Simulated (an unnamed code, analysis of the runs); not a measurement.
# Transmission past a defect: Ir wire along [110], 3 atoms a period, Fe placed on top of one Ir, part 2 of 3

What does the defect do to the conductance?

unnamed code; DFT PBE, plane waves, PAW; relaxation of a wire's period (the session's first sound run).

So far, conductance of the lead as this run defines it (G₀): step 3 (the wire at its relaxed period) 6.27.

## Step 5: Transmission

This step: DFT PBE, plane waves, PAW; transmission of a junction in a wire (unnamed code).

The cell is now read as a scatterer between two semi-infinite leads, named by two sites one period apart. The scattering states in its self-consistent potential are matched to the leads' states at each energy. One point across is taken, as for a wire in vacuum.

input.yaml reads:

```yaml
crystal:
  lattice:
    - [8.735, 0.0, 0.0]
    - [0.0, 9.537, 0.0]
    - [0.0, 0.0, 22.3687971521]
  atoms:
    - { symbol: Ir, position: [0.388449261, 0.369988682, -1.0e-10] }
    - { symbol: Ir, position: [0.612340173, 0.499973956, 0.0555555559] }
    - { symbol: Ir, position: [0.388449261, 0.629959231, -1.0e-10] }
    - { symbol: Ir, position: [0.388449261, 0.369988682, 0.1111111109] }
    - { symbol: Ir, position: [0.612340173, 0.499973956, 0.1666666669] }
    - { symbol: Ir, position: [0.388449261, 0.629959231, 0.1111111109] }
    - { symbol: Ir, position: [0.388449261, 0.369988682, 0.2222222219] }
    - { symbol: Ir, position: [0.612340173, 0.499973956, 0.2777777779] }
[... 16 atom lines left out ...]
    - { symbol: Ir, position: [0.388449261, 0.369988682, 0.8888888889] }
    - { symbol: Ir, position: [0.612340173, 0.499973956, 0.9444444444] }
    - { symbol: Ir, position: [0.388449261, 0.629959231, 0.8888888889] }
    - { symbol: Fe, position: [0.2450940829, 0.4954314396, 0.4297012048], spin: 3.2 }
magnetization:
  spin_polarized: true
kpoints:
  mp_grid: { grid: [1, 1, 4] }
scf:
  occupations: { method: fermi_dirac, width: 0.05 }
hamiltonian:
  xc: pbe
output:
  transmission:
    e_range: [-1.26, 1.26]
    de: 0.035
    kmesh: [1, 1]
    reduced_basis: true
    leads: [[24, 0]]
  dos: { projected: true, e_range: [-4, 3] }
  write_potential: true
  write_density: true
  volumetric_format: npy
  elf: true
basis:
  ecutwfc: "350 eV"
```

Command:

```sh
dft run input.yaml --threads 4 --pin off --max-ram 16384MiB --backend cpu --events-out ev --progress --plain --runs-dir out
```

Elapsed: 57 min, on 4 threads of Arm Neoverse V1, shared host; peak memory 8.9 GiB.

Numbers from this step:

```yaml
energy_at_zero_smearing: -326670.7874 eV
total_moment: 3.684 μB
absolute_moment: 7.008 μB
transmission_at_the_energy_nearest_the_fermi_level_spin_up: 2.243
transmission_at_the_energy_nearest_the_fermi_level_spin_down: 1.737
channels_at_the_energy_nearest_the_fermi_level_spin_up: 7
channels_at_the_energy_nearest_the_fermi_level_spin_down: 6
step_of_the_lead_s_hamiltonian: 26 meV
conductance_of_the_junction: 1.892 G₀
```

The transmission by energy, zero at the Fermi level:

```
energy (eV)  spin up  spin down
      -1.26     2.92       3.01
      -1.19     2.70       2.35
      -1.08     2.06       2.32
      -1.01     2.30       2.48
      -0.98     2.30       1.48
      -0.91     1.74       1.63
      -0.84     1.49       1.46
      -0.73     2.13       1.88
      -0.67     2.07       1.95
      -0.56     2.39       2.23
      -0.49     2.77       2.69
      -0.39     3.21       1.65
      -0.32     2.95       3.08
      -0.28     3.02       2.55
      -0.21     2.44       2.19
      -0.14     2.43       2.20
      -0.04     1.51       1.61
       0.00     2.24       1.74
       0.04     2.01       1.82
       0.14     1.60       2.39
       0.21     2.21       2.95
       0.32     2.58       3.19
       0.35     2.65       2.94
       0.39     2.53       2.13
       0.49     1.97      0.930
       0.56     1.21       1.68
       0.63     2.47       1.85
       0.67     2.39       2.11
       0.73     2.23       2.05
       0.84     2.29       2.13
       0.91     2.36       2.54
       1.01     2.34       2.42
       1.08     2.43       2.58
       1.19     2.23       2.95
       1.26     3.11       3.24
```

Open channels of the lead against energy, zero at the Fermi level:

```
energy (eV)  spin up  spin down
      -1.26        7          7
      -1.19        6          5
      -1.08        5          5
      -1.01        5          7
      -0.91        4          4
      -0.84        4          4
      -0.73        6          6
      -0.67        6          6
      -0.56        9          7
      -0.49        9          9
      -0.39        8          6
      -0.32        8         10
      -0.21        8          8
      -0.14        8          8
      -0.04        6          6
       0.00        7          6
       0.04        6          6
       0.14        6          6
       0.21        8          7
       0.32        6          7
       0.39        7          5
       0.49        5          3
       0.56        3          5
       0.67        5          5
       0.73        5          5
       0.84        5          5
       0.91        5          5
       1.01        5          5
       1.08        5          5
       1.19        5          7
       1.26        7          7
```

Projected DOS an atom over height of the atomic layer and energy from the Fermi level.  broadened by a Gaussian of 0.15 eV, since few k-points sample the long cell.

Values in states/eV, 12 rows by 16 columns, each cell a mean:
```
1.02 1.20 1.03 0.93 0.92 0.79 1.19 0.84 0.98 0.82 1.24 0.98 1.22 1.14 1.02 1.31
1.14 1.16 1.30 1.27 1.39 1.39 2.31 1.46 1.35 1.26 1.23 1.16 1.14 1.12 1.02 1.02
1.40 1.33 1.44 1.62 1.55 1.71 1.40 1.50 1.54 1.75 1.37 1.52 1.36 1.35 1.38 1.25
2.72 2.54 2.41 2.11 1.98 1.84 1.10 1.59 1.96 1.89 2.08 2.55 2.59 2.66 2.84 2.73
3.27 2.42 2.85 2.44 2.02 1.81 1.86 1.99 1.94 2.26 2.27 3.16 2.50 2.72 2.92 2.16
1.47 1.65 1.66 2.30 2.08 2.05 1.69 1.95 2.01 2.47 1.93 1.76 1.64 1.58 1.48 1.64
0.98 1.14 1.04 1.35 1.56 1.37 1.25 1.37 1.37 1.30 1.10 0.99 1.05 1.10 1.09 1.20
0.90 1.08 1.08 1.04 1.31 1.13 1.46 1.37 1.22 1.08 1.33 0.95 1.03 0.99 0.99 1.09
0.78 1.10 1.03 1.03 1.12 1.12 1.52 1.22 1.19 0.97 1.36 0.99 1.06 0.98 0.89 1.13
1.16 1.30 1.37 1.23 1.19 1.30 1.54 1.12 1.04 0.93 1.18 1.36 1.29 1.21 1.18 1.41
1.84 1.82 1.57 1.68 1.34 1.05 1.34 1.13 1.17 1.50 1.82 1.56 1.94 1.91 1.80 1.98
0.76 0.84 1.02 1.37 1.52 0.86 1.19 1.16 1.56 1.66 1.20 0.95 0.83 0.83 0.97 1.00
```
Columns: height of the atomic layer (Å) from 1.24 to 22.4 (not evenly spaced); rows upwards: energy from the Fermi level (eV) from -3.98 to 1.47.

Site moment by element, in μB:

```
element  atoms  mean  spread (r.m.s.)  least  largest
     Ir     27  0.00             0.13  -0.13     0.41
     Fe      1  3.22             0.00   3.22     3.22
```

The atoms farthest from the mean of their element:

```
atom        x, y, z (Å)  site moment (μB)
Ir13   3.36, 2.72, 9.96              0.41
Ir15  4.13, 5.98, 10.10              0.35
Ir12   3.49, 5.87, 7.59              0.17
Ir16  2.91, 3.48, 12.38             -0.13
Ir10   2.92, 3.45, 7.47              0.13
Ir11   5.11, 4.10, 8.62              0.13
Ir18  3.17, 5.90, 12.39             -0.10
Ir25  3.39, 3.53, 19.88             -0.08
```

Spin density in the ca plane at fractional y = 0.495, with atoms of Ir and Fe within 0.2 Å of it.

Values in e/Å³, 13 rows by 16 columns, each cell a mean:
```
0.0 0.0 0.0 0.0 0.0 0.0 0.0 0.0 0.0 0.0 0.0 0.0 0.0 0.0 0.0 0.0
0.0 0.0 0.0 0.0 0.0 0.0 0.0 0.0 0.0 0.0 0.0 0.0 0.0 0.0 0.0 0.0
0.0 0.0 0.0 0.0 0.0 0.0 0.0 0.0 0.0 0.0 0.0 0.0 0.0 0.0 0.0 0.0
0.0 0.0 0.0 0.0 0.0 0.0 0.0 0.0 0.0 0.0 0.0 0.0 0.0 0.0 0.0 0.0
0.0 0.0 0.0 0.0 0.0 0.0 0.0 0.0 0.0 0.0 0.0 0.0 0.0 0.0 0.0 0.0
0.0 0.0 0.0 0.0 0.0 0.0 0.0 0.0 0.0 0.0 0.0 0.0 0.0 0.0 0.0 0.0
0.0 0.0 0.0 0.0 0.0 0.0 0.0 0.0 0.0 0.0 0.0 0.0 0.0 0.0 0.0 0.0
0.0 0.0 0.0 0.0 0.0 0.0 0.0 0.0 0.0 0.0 0.0 0.0 0.0 0.0 0.0 0.0
0.0 0.0 0.0 0.0 0.0 0.0 0.0 0.0 0.4 0.1 0.0 0.0 0.0 0.0 0.0 0.0
0.0 0.0 0.0 0.0 0.0 0.0 0.0 0.0 3.5 0.7 0.0 0.0 0.0 0.0 0.0 0.0
0.0 0.0 0.0 0.0 0.0 0.0 0.0 0.0 1.1 0.3 0.0 0.0 0.0 0.0 0.0 0.0
0.0 0.0 0.0 0.0 0.0 0.0 0.0 0.0 0.1 0.0 0.0 0.0 0.0 0.0 0.0 0.0
0.0 0.0 0.0 0.0 0.0 0.0 0.0 0.0 0.0 0.0 0.0 0.0 0.0 0.0 0.0 0.0
```
Columns run along c (16.0 Å, from fractional 0.05 to 0.77 of the cell), rows up along a (8.7 Å). Atoms in or near the plane, at fractional coordinates: Ir at (0.06, 0.61), Ir at (0.17, 0.61), Ir at (0.28, 0.61), Ir at (0.61, 0.60), Ir at (0.72, 0.61), Fe at (0.43, 0.25).

ELF in the ca plane at fractional y = 0.495, with atoms of Ir and Fe within 0.2 Å of it. It is the smooth field of the valence electrons, not physical close to the nuclei.

Values, 13 rows by 16 columns, each cell a mean:
```
0.01 0.01 0.01 0.01 0.01 0.01 0.00 0.00 0.00 0.00 0.00 0.00 0.00 0.01 0.01 0.01
0.09 0.12 0.09 0.11 0.12 0.09 0.10 0.05 0.03 0.03 0.04 0.08 0.07 0.09 0.10 0.09
0.23 0.32 0.24 0.27 0.30 0.22 0.29 0.16 0.13 0.13 0.12 0.26 0.20 0.27 0.26 0.23
0.45 0.42 0.43 0.40 0.40 0.43 0.40 0.22 0.22 0.25 0.20 0.39 0.35 0.38 0.40 0.44
0.60 0.39 0.57 0.51 0.48 0.60 0.38 0.43 0.33 0.33 0.39 0.40 0.61 0.46 0.49 0.59
0.61 0.30 0.56 0.46 0.41 0.60 0.30 0.50 0.37 0.33 0.43 0.34 0.60 0.42 0.42 0.60
0.32 0.26 0.31 0.28 0.27 0.32 0.27 0.32 0.29 0.30 0.28 0.24 0.38 0.28 0.27 0.32
0.22 0.34 0.24 0.29 0.31 0.21 0.30 0.25 0.22 0.24 0.20 0.29 0.23 0.30 0.31 0.23
0.22 0.38 0.24 0.31 0.34 0.22 0.37 0.28 0.24 0.18 0.25 0.39 0.24 0.32 0.33 0.23
0.16 0.28 0.17 0.22 0.25 0.17 0.32 0.25 0.65 0.31 0.28 0.37 0.22 0.24 0.23 0.16
0.07 0.14 0.08 0.10 0.12 0.10 0.26 0.21 0.42 0.23 0.24 0.29 0.14 0.11 0.11 0.07
0.02 0.03 0.02 0.03 0.03 0.03 0.12 0.16 0.16 0.13 0.13 0.13 0.05 0.03 0.03 0.02
0.00 0.00 0.00 0.00 0.00 0.00 0.02 0.06 0.09 0.06 0.03 0.02 0.01 0.00 0.00 0.00
```
Columns run along c (16.0 Å, from fractional 0.05 to 0.77 of the cell), rows up along a (8.7 Å). Atoms in or near the plane, at fractional coordinates: Ir at (0.06, 0.61), Ir at (0.17, 0.61), Ir at (0.28, 0.61), Ir at (0.61, 0.60), Ir at (0.72, 0.61), Fe at (0.43, 0.25).

ELF of down spins in the ca plane at fractional y = 0.495, with atoms of Ir and Fe within 0.2 Å of it. It is the smooth field of the valence electrons, not physical close to the nuclei.

Ten even steps from '0' (0.00) to '9' (0.84), each cell a mean:
```
00000000000000000000000000000000000000000000
00000000000000000000000000000000000000000000
00011100011110000000000000000000000000000000
11122211112221111221100000000011111112211111
22233322223432222332110111101123222223332222
33345433334543333443211122111234333334433333
55445445544544544453211233221235434434544554
87645468754546775443332233333335457644546776
66744576674457676443565334355434577764447667
66743476773357676334676333356544575674347667
77533367753346774334565333345433377763336776
54323235432334543333444333444332256532323453
22333332333333223333333333332222233333333323
22333322233332222333322333222223322233333223
22344432234443223443322233322233332234443223
22344432234443223444421122222344432234443223
22334322233432223444422662023344432233332222
11233321123332123344316996123444432223322112
11122211112221112344315996123444321112221111
00011100011110012334202552013333221011110000
00000000000000001223100000012222110000000000
00000000000000000111100000001111000000000000
00000000000000000000000000000000000000000000
00000000000000000000000000000000000000000000
```
Columns run along c (16.0 Å, from fractional 0.05 to 0.77 of the cell), rows up along a (8.7 Å). Atoms in or near the plane, at fractional coordinates: Ir at (0.06, 0.61), Ir at (0.17, 0.61), Ir at (0.28, 0.61), Ir at (0.61, 0.60), Ir at (0.72, 0.61), Fe at (0.43, 0.25).

By hand: the program gives 1.7594 × 10^14 S/m² over the cell's cross-section of 83.31 Å² = 8.331 × 10^-19 m², so one cell conducts 1.466 × 10^-4 S. Divided by G0 = 2e²/h = 7.748 × 10^-5 S this is 1.89 G0, a resistance of 6.82 kΩ.

The conductance is 1.89 G₀, with 7 spin-up and 6 spin-down channels open in the lead. The lead's Hamiltonian steps by 26.0 meV, which the program calls too much for a lead. The largest term of the program's error estimate is 54 %.

## Step 6: Landauer integrals

This step: Landauer integrals over the computed T(E), interpolated linearly between its energies (analysis of the runs above).

Conductance and thermopower are moments of T(E) over the thermal window; sliding the window along E stands for a gate that leaves T(E) rigid.

This step gave:

| Quantity | Value |
| --- | --- |
| conductance at 300 K, interpolated from T(E) | 1.847 G₀ |
| thermopower at 300 K | -2.949 μV/K |
| Lorenz number over L0 | 1.017 |
| spin polarisation of the transmission | 12.70 % |

T(E) held rigid; rough near sharp steps of T(E). Table of conductance at 300 K by shift of the leads' level:

```
shift of the leads' level (eV)  conductance at 300 K (G₀)
                        -0.900                       1.69
                        -0.800                       1.58
                        -0.750                       1.77
                        -0.650                       2.02
                        -0.550                       2.35
                        -0.450                       2.52
                        -0.400                       2.58
                        -0.300                       2.73
                        -0.200                       2.33
                        -0.150                       2.18
                        -0.050                       1.82
                         0.050                       1.87
                         0.150                       2.11
                         0.200                       2.43
                         0.300                       2.77
                         0.400                       2.14
                         0.450                       1.65
                         0.550                       1.44
                         0.650                       2.10
                         0.750                       2.19
                         0.800                       2.24
                         0.900                       2.39
```

T(E) held rigid; rough near sharp steps of T(E). Thermopower at 300 K against shift of the leads' level:

```
shift of the leads' level (eV)  thermopower at 300 K (μV/K)
                        -0.900                         14.2
                        -0.850                         5.26
                        -0.800                        -9.22
                        -0.700                        -8.86
                        -0.650                        -7.07
                        -0.600                        -11.4
                        -0.550                        -10.5
                        -0.450                        -3.05
                        -0.400                        -4.53
                        -0.350                        -5.06
                        -0.300                         4.84
                        -0.200                         10.3
                        -0.150                         13.0
                        -0.100                         13.8
                        -0.050                         4.21
                         0.050                        -1.41
                         0.100                        -9.19
                         0.150                        -18.1
                         0.200                        -17.7
                         0.300                         2.24
                         0.350                         17.6
                         0.400                         32.5
                         0.450                         34.7
                         0.550                        -26.9
                         0.600                        -26.7
                         0.650                        -10.6
                         0.700                        -2.68
                         0.800                        -3.02
                         0.850                        -4.50
                         0.900                        -4.87
```

(Continued in part 3 of 3.)

[Logs are printed without paths, hosts, clocks, repeated set-up lines and the standing remarks that a program may print on its own settings, such as how far it seeks lower states.]

[Hosts, paths, dates, database ids (printed as entryN), source tags and the programs' standing remarks are cut or masked in the printed files.]
